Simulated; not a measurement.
# Photoemission of amorphous B2O3, part 2 of 3

Aim: make a small model of amorphous B2O3 and see how disorder spreads its core levels and valence spectrum.

DFT, r2SCAN, plane-wave PAW, default files, scalar-relativistic.

So far. Step 5 (Dynamics at 300 K): Beyond half the shortest lattice vector, 3.6 Å, g(r) counts periodic images.

**7. Valence states**

First the ground state, then the DOS by atom and shell, which the cross sections turn into spectra.

input.yaml

```yaml
crystal:
  lattice:
    - [7.2108206158, 0.0, 0.0]
    - [0.0, 7.2108206158, 0.0]
    - [0.0, 0.0, 7.2108206158]
  atoms:
    - { symbol: B, position: [0.8093370622, 0.689558785, 0.9205789016] }
    - { symbol: B, position: [0.0447907235, 0.6647819235, 0.4199945335] }
    - { symbol: B, position: [0.9833306377, 0.1580767156, 0.7778163225] }
    - { symbol: B, position: [0.5751742624, 1.2993924293, 0.1953793775] }
    - { symbol: B, position: [0.4900496341, 0.9628613335, 0.7110261484] }
    - { symbol: B, position: [0.5865248483, 0.6377725253, 0.5527017424] }
    - { symbol: B, position: [0.7610525377, 0.5966993366, 0.239298299] }
    - { symbol: B, position: [1.0371444195, 0.0665640868, 0.1064561264] }
[... 18 atom lines left out ...]
    - { symbol: O, position: [0.0950537673, 0.8381642948, 0.4785127951] }
    - { symbol: O, position: [0.9600780152, 1.1096154764, 0.5956980154] }
    - { symbol: O, position: [0.9397437924, 1.0477909138, 0.2693176541] }
    - { symbol: O, position: [0.7215679434, 0.4145344378, 0.1792151181] }
kpoints:
  mp_grid: { grid: [2, 2, 2] }
scf:
  occupations: { method: fermi_dirac, width: 0.03 }
  n_extra_bands: 23
hamiltonian:
  xc: r2scan
  pseudopotentials: { kind: paw }
output:
  forces: true
  stress: true
  efg: { contact_densities: true }
  dos:
    projected:
      site_lists:
        B: [0, 1, 2, 3, 4, 5, 6, 7, 8, 9, 10, 11]
        O: [12, 13, 14, 15, 16, 17, 18, 19, 20, 21, 22, 23, 24, 25, 26, 27, 28, 29]
    de: 0.05
    e_range: [-30, 12]
    method: { smearing: { sigma: 0.15, scheme: gaussian } }
  write_density: true
  write_potential: true
  elf: true
  volumetric_format: npy
```

Run with:

```bash
$ dft run input.yaml --threads 3 --pin off --max-ram 8192MiB --backend cpu --events-out ev --progress --plain --runs-dir out
```

The job ended after 22 s (3 threads of Intel Xeon at 2.80GHz (Skylake/Cascade Lake), shared host; peak memory 1.6 GiB; 60 s of CPU time).

A gap read on the k-mesh alone can miss the band edges.

This step gave:

```yaml
pressure: -2.400 GPa
gap_on_the_k_mesh: 5.957 eV
zero_of_energy: valence-band maximum
share_of_occupied_states_in_no_projected_shell: 0.0079 of the occupied states in the window
```

The DOS has structure finer than the step of the table below, so its rows give means over 1 eV, whole bins alone (the curve runs from -24.0 to 11.3 eV). Peaks (eV: height): total -19.5: 19.7, -6.9: 15.4, -1.7: 24.2, -0.9: 23.9; O 2p -6.9: 10.5, -1.7: 22.7, -0.9: 22.9, -0.1: 11.4; B 2p 6.5: 8.57, 7.1: 7.55, 7.8: 7.46, 8.8: 5.10; B 2s -21.1: 2.75, -9.9: 1.31, -9.1: 1.34, 10.5: 1.85; O 2s -22.0: 4.70, -21.0: 8.60, -19.5: 13.7.

The DOS by E, zero at the valence-band maximum; means over each step; values in states/eV/cell:

```
E (eV)   total    O 2p    B 2p     B 2s    O 2s
   -23  3.1e-4       0  4.1e-5   5.2e-5  2.0e-4
   -22    2.05  0.0443   0.279    0.349    1.37
   -21    9.65   0.281    1.11     1.83    6.36
   -20    11.8   0.293    2.44    0.948    7.99
   -19    12.5   0.155    3.28    0.194    8.73
   -18  0.0653  7.7e-4  0.0176   7.2e-4  0.0457
   -17       0       0       0        0       0
   -16       0       0       0        0       0
   -15       0       0       0        0       0
   -14       0       0       0        0       0
   -13       0       0       0        0       0
   -12       0       0       0        0       0
   -11       0       0       0        0       0
   -10    3.43    2.50   0.220    0.647  0.0339
    -9    7.08    5.08   0.646     1.19  0.0941
    -8    7.50    5.25    1.29    0.746   0.122
    -7    10.9    7.45    2.86    0.302   0.106
    -6    6.75    4.68    1.77    0.141  0.0784
    -5    5.70    4.08    1.33   0.0576   0.173
    -4    11.7    8.68    2.39   0.0619   0.466
    -3    13.9    11.6    1.57   0.0526   0.551
    -2    18.6    17.1   0.784   0.0478   0.459
    -1    17.6    16.8   0.351   0.0253   0.217
     0    4.93    4.78  0.0705  0.00369  0.0377
     1       0       0       0        0       0
     2       0       0       0        0       0
     3       0       0       0        0       0
     4       0       0       0        0       0
     5  3.0e-5       0       0   1.6e-5       0
     6    2.14   0.233    1.52    0.182  0.0823
     7    9.19    1.22    6.10    0.746   0.426
     8    9.41    1.60    5.53    0.791   0.434
     9    8.22    1.51    4.15    0.908   0.426
    10    7.08   0.759    2.13     1.44   0.608
```

Simulated valence spectra by photon energy, shown to 13 eV, since a deeper line would dwarf them at some energies; the 100 % can be that line's tail at the edge; this run's widths, added to any smearing of the DOS itself: Gaussian 0.1 eV, Lorentzian 0.1 eV plus 0.08 an eV of depth. The intensity by binding energy, zero at the valence-band maximum; values in % of the maximum within 13 eV:

```
binding energy (eV)  21.2 eV  100 eV  1486.7 eV  5950 eV
               -1.0     2.05    2.08       3.35     4.18
               -0.5     3.85    3.88       4.91     5.40
                0.0     40.8    40.9       32.5     22.3
                0.5     46.5    46.6       38.9     28.9
                1.0     96.5    96.5       82.8     63.8
                1.5     93.7    93.8       87.7     75.0
                2.0     83.3    82.9       90.3     89.4
                2.5     65.7    64.8       83.5     93.2
                3.0     62.0    59.7       83.2     97.3
                3.5     57.1    52.8       74.4     87.6
                4.0     49.5    44.3       65.3     78.7
                4.5     39.9    35.2       52.6     63.8
                5.0     28.1    24.4       33.7     39.1
                5.5     29.2    24.6       29.6     31.4
                6.0     30.4    25.2       27.8     27.4
                6.5     40.4    33.1       33.8     31.1
                7.0     43.0    35.5       37.5     35.4
                7.5     34.6    29.6       35.6     36.4
                8.0     31.9    28.4       38.6     41.7
                8.5     30.1    27.7       40.1     44.1
                9.0     26.5    25.0       37.9     42.1
                9.5     21.3    20.4       32.3     36.5
               10.0     14.4    14.1       24.2     28.7
               10.5     6.66    6.69       14.9     19.9
               11.0     3.51    3.76       11.7     17.3
               11.5        -    2.64       11.1     17.4
               12.0        -    2.11       11.4     18.5
               12.5        -    1.85       12.3     20.4
```

Maxima picked by a test of local sharpness, so broad peaks and shoulders can be missing; peaks within 0.45 eV of a curve's cut are left out. Valence peaks, by row:

```
photon energy (eV)  binding energy (eV)  height (% of the maximum within 13 eV)  main shell  its share (%)
              21.2                6.851                                   44.49        O 2p          75.87
              21.2                1.701                                     100        O 2p           96.8
              21.2               0.9508                                    98.3        O 2p          97.97
              21.2               0.1008                                   49.71        O 2p          98.42
               100                19.65                                   34.76        O 2s          90.79
               100                6.851                                   36.51        O 2p          92.69
               100                1.701                                     100        O 2p          97.04
               100               0.9508                                   98.39        O 2p          98.12
               100               0.1008                                   49.74        O 2p          98.61
              1487                 19.6                                     520        O 2s          98.43
              1487                8.501                                   40.08        O 2p          36.45
              1487                6.901                                   37.85        O 2p          53.55
              1487                2.801                                   86.09        O 2s           57.6
              1487                2.351                                   83.94        O 2s          52.62
              1487                1.751                                     100        O 2p          57.62
              1487               0.9508                                    83.7        O 2p          69.38
              1487               0.1008                                   38.93        O 2p          75.78
              5950                 19.6                                   904.9        O 2s          98.91
              5950                8.551                                   44.13        O 2s          53.84
              5950                2.851                                     100        O 2s          87.04
              5950                1.801                                   93.84        O 2s          78.84
              5950                1.001                                   64.47        O 2s          69.17
              5950               0.1008                                   26.21        O 2s          61.38
```

The intensity has structure finer than the step of the table below, so its rows give means over 1 eV, whole bins alone (the curve runs from -24.0 to 1.47 eV). Peaks (eV: height): B K -19.4: 75.1, -6.8: 99.9, -3.9: 86.5; B K, E along x -19.1: 50.3, -6.8: 85.8, -3.9: 122; B K, E along y -19.5: 78.7, -6.9: 99.6, -3.9: 84.1; B K, E along z -19.5: 98.5, -6.7: 115, -3.5: 55.3; O K -1.6: 99.7.

Shapes are the site's partial DOS without matrix elements, which overweights lines from ligand s bands. Intensity against emission energy less the core level's binding energy, zero at the valence-band maximum; means over each step; 7 of 8 lines; values in % of the unpolarised maximum:

```
emission energy less the core level's binding energy (eV)   B K  B K, E along x  B K, E along y  B K, E along z    O K  O K, E along x  O K, E along y
                                                      -23  9.36            6.21            9.05            12.8  0.313           0.288           0.288
                                                      -22  19.6            12.6            19.2            27.2  0.570           0.552           0.507
                                                      -21  39.8            23.2            40.7            55.3  0.982            1.01           0.824
                                                      -20  65.1            38.0            69.3            88.0   1.12            1.12           0.893
                                                      -19  65.9            46.7            66.7            84.2  0.855           0.826           0.668
                                                      -18  29.2            22.6            28.9            36.2  0.528           0.484           0.454
                                                      -17  11.5            8.52            11.5            14.4  0.424           0.359           0.407
                                                      -16  6.14            4.46            6.20            7.76  0.442           0.352           0.450
                                                      -15  4.05            2.95            4.11            5.08  0.525           0.398           0.551
                                                      -14  3.13            2.33            3.19            3.86  0.680           0.493           0.731
                                                      -13  2.82            2.16            2.89            3.40  0.966           0.665            1.06
                                                      -12  3.07            2.42            3.17            3.61   1.59            1.02            1.79
                                                      -11  4.62            3.64            4.82            5.40   3.60            2.14            4.23
                                                      -10  12.2            9.27            13.0            14.5   12.6            6.75            15.3
                                                       -9  27.2            21.8            30.1            29.9   22.8            12.4            26.3
                                                       -8  50.9            41.4            55.6            55.8   27.0            15.0            30.0
                                                       -7  88.8            75.1            90.6             101   33.0            19.3            34.1
                                                       -6  70.8            69.3            63.9            79.0   26.8            22.7            25.2
                                                       -5  59.7            75.0            59.8            44.3   26.4            31.8            23.8
                                                       -4  83.6             116            81.4            53.2   43.5            59.8            36.9
                                                       -3  62.0            78.7            61.4            45.8   59.3            75.9            53.0
                                                       -2  34.2            42.8            37.3            22.4   84.3             109            76.9
                                                       -1  17.0            22.4            16.3            12.2   85.8            88.6            88.6
                                                        0  5.11            5.50            5.66            4.17   30.8            19.6            40.7
```

Sums over each group's atoms; left-over states aren't shared out by site. Site centres, by row:

```
group  element  shell  occupied states  centre of occupied part (eV)  centre up to the window's top (eV)
    B        B     2s            6.597                        -14.51                               -4.15
    B        B     2p             20.4                        -10.42                               -1.13
    O        O     2s            26.83                         -18.6                              -16.28
    O        O     2p            88.75                        -3.926                              -3.186
```

ELF in the bc plane at fractional x = 0.559, with atoms of B and O within 0.2 Å of it. It is the smooth field of the valence electrons, not physical close to the nuclei.

Values, 11 rows by 16 columns, each cell a mean:
```
0.05 0.26 0.64 0.81 0.76 0.41 0.05 0.00 0.00 0.05 0.16 0.19 0.12 0.03 0.02 0.05
0.15 0.05 0.07 0.14 0.13 0.04 0.05 0.12 0.06 0.01 0.04 0.16 0.23 0.16 0.11 0.21
0.38 0.56 0.59 0.41 0.08 0.11 0.57 0.75 0.54 0.09 0.24 0.73 0.80 0.72 0.52 0.19
0.73 0.70 0.64 0.77 0.31 0.41 0.77 0.71 0.77 0.41 0.36 0.78 0.56 0.71 0.72 0.27
0.69 0.75 0.69 0.76 0.24 0.50 0.79 0.61 0.79 0.57 0.16 0.62 0.71 0.67 0.40 0.18
0.32 0.42 0.34 0.35 0.39 0.37 0.37 0.39 0.37 0.35 0.46 0.43 0.22 0.09 0.04 0.04
0.01 0.06 0.30 0.67 0.78 0.72 0.33 0.04 0.10 0.55 0.80 0.79 0.65 0.30 0.04 0.00
0.01 0.09 0.40 0.72 0.80 0.69 0.32 0.07 0.05 0.34 0.64 0.69 0.59 0.31 0.05 0.00
0.03 0.10 0.22 0.37 0.24 0.15 0.36 0.32 0.11 0.04 0.09 0.09 0.05 0.02 0.00 0.00
0.20 0.53 0.72 0.79 0.70 0.31 0.35 0.36 0.13 0.03 0.18 0.38 0.39 0.20 0.02 0.01
0.20 0.66 0.80 0.69 0.79 0.48 0.09 0.06 0.02 0.08 0.43 0.62 0.57 0.23 0.02 0.01
```
Columns run along b (7.2 Å), rows up along c (7.2 Å). Atoms in or near the plane, at fractional coordinates: B at (0.30, 0.20), B at (0.64, 0.55), B at (0.29, 0.54), O at (0.78, 0.67), O at (0.12, 0.63), O at (0.46, 0.62).

Electrostatic potential energy in the bc plane at fractional x = 0.559, with atoms of B and O within 0.2 Å of it. With pseudopotentials it is smooth inside the atoms' cores, unlike the true potential.

Ten even steps from '_' (-48 eV) to '@' (8 eV), each cell a mean:
```
@@@@@@##**%%@@@@@@@@@@@@@@@@@@@@@@@@@@@@
@@@@@@@@@@@@@@@@@@@@@@@@@@@@@@@@@@@@@@@@
@@@@@@@@@@@@@@@@@@@@@@@@@@@@@@@@@@@@@@@@
%%@@@@@@@@@@@@@@@@@@@@@@@@@@@@@@@@@@%%##
**%%@@@@@@@@@@@@@@@@@@@@@@@@%%######**==
==**++**@@@@@@@@##**%%@@@@%%++::::++++::
++::__::**%%%%##::..--######--____==**==
##::__..====--==..__::++::::==::--##%%%%
@@**--==--____----::====____==##%%@@@@@@
@@@@%%%%==____==##%%%%++....++%%@@@@@@@@
@@@@@@%%##====##%%@@@@%%****##@@@@@@@@@@
@@@@@@@@%%****%%@@@@@@@@%%####@@@@@@@@@@
@@@@@@@@##==++%%@@@@@@@@@@##%%@@@@@@@@@@
@@@@@@@@%%++**%%@@@@@@@@@@@@@@@@@@@@@@@@
@@@@@@@@##--::++%%@@@@@@@@@@@@@@@@@@@@@@
@@@@@@%%++____::##@@@@@@@@@@@@@@@@@@@@@@
@@@@@@%%++..__--##@@@@@@@@@@@@@@@@@@@@@@
@@@@%%++--====##%%@@@@@@@@@@@@@@@@@@@@@@
@@@@##::..--%%@@@@@@@@@@@@@@@@@@@@@@@@@@
@@@@##::..==@@@@@@@@@@@@@@@@@@@@@@@@@@@@
```
Columns run along b (7.2 Å; values clipped at the 3rd and 97th percentile), rows up along c (7.2 Å). Atoms in or near the plane, at fractional coordinates: B at (0.30, 0.20), B at (0.64, 0.55), B at (0.29, 0.54), O at (0.78, 0.67), O at (0.12, 0.63), O at (0.46, 0.62).

Valence density in the bc plane at fractional x = 0.559, with atoms of B and O within 0.2 Å of it. It is the smooth field of the valence electrons, not physical close to the nuclei.

Ten steps, logarithmic in the rise over the least value, from '_' (0.0 e/Å³) to '@' (6.6 e/Å³), each cell a mean:
```
..::==**##++--..__________......________
....::------..________________________..
............________________............
::::::....______......____..::------::::
======--::....::------....--++****++==--
++**##**==::::==****++--::==##@@@@##++==
**%%@@@@**====**%%@@%%++==++%%@@@@##++==
**%%@@@@##++++##@@@@%%**++++##%%%%**==--
==##%%##**++++**%%%%##**====++++++--::::
::==++++++====++++++++++==++==--::......
....::--==++++==--::----++++++--..______
____..--++##**==::....--++**++==::______
____..--**####++::....--==**++==::______
____..--++####++--....::--====--..______
____..--==****==--::....::::::..________
____..--========--::..........__________
__..--==++++====--::..____......________
..::++######++==--::..__....::....______
..--**%%@@%%++--....____..::::::..______
..--**%%@@##==::________....::::..______
```
Columns run along b (7.2 Å), rows up along c (7.2 Å). Atoms in or near the plane, at fractional coordinates: B at (0.30, 0.20), B at (0.64, 0.55), B at (0.29, 0.54), O at (0.78, 0.67), O at (0.12, 0.63), O at (0.46, 0.62).

The spectra weight each projected shell by its atomic cross section (Dirac–Hartree–Slater) and angular factor, for linear light with the analyser at 0° from the polarisation. Broadening, on top of any smearing of the DOS itself: a Gaussian of 0.1 eV and a Lorentzian of 0.1 eV plus 0.08 times the binding energy (full widths), Fermi edge at 300 K. Curves are cut 10 eV under the photon energy, above any shell that the free atom's threshold puts out of reach, or at the lower edge of the window: 11.2 eV at 21.2 eV, 24.1 eV at 100 eV, 24.1 eV at 1486.7 eV and 24.1 eV at 5950 eV. Dipole terms alone, which is rough above 3 keV; no background, satellites or final-state effects.

How the area divides among the shells (%):

```
shell  21.2 eV  100 eV  1486.7 eV  5950 eV
 B 2s      1.6     2.6        3.3      2.7
 B 2p     10.6     1.4        0.1      0.0
 O 2s      0.0    23.3       86.6     95.2
 O 2p     87.8    72.6       10.0      2.1
```

The largest force component on a free atom is 0.049 eV/Å, a little over the usual target of 0.03 eV/Å.

[end of part 2 of 3]

[Logs are printed without paths, hosts, clocks, repeated set-up lines and the standing remarks that a program may print on its own settings, such as how far it seeks lower states.]

[Hosts, paths, dates, database ids (printed as entryN), source tags and the programs' standing remarks are cut or masked in the printed files.]

[Maps of the electrostatic potential energy from the program leave out the sawtooth potential of an applied field or a dipole correction, so their vacuum need not be flat; work functions include it.]
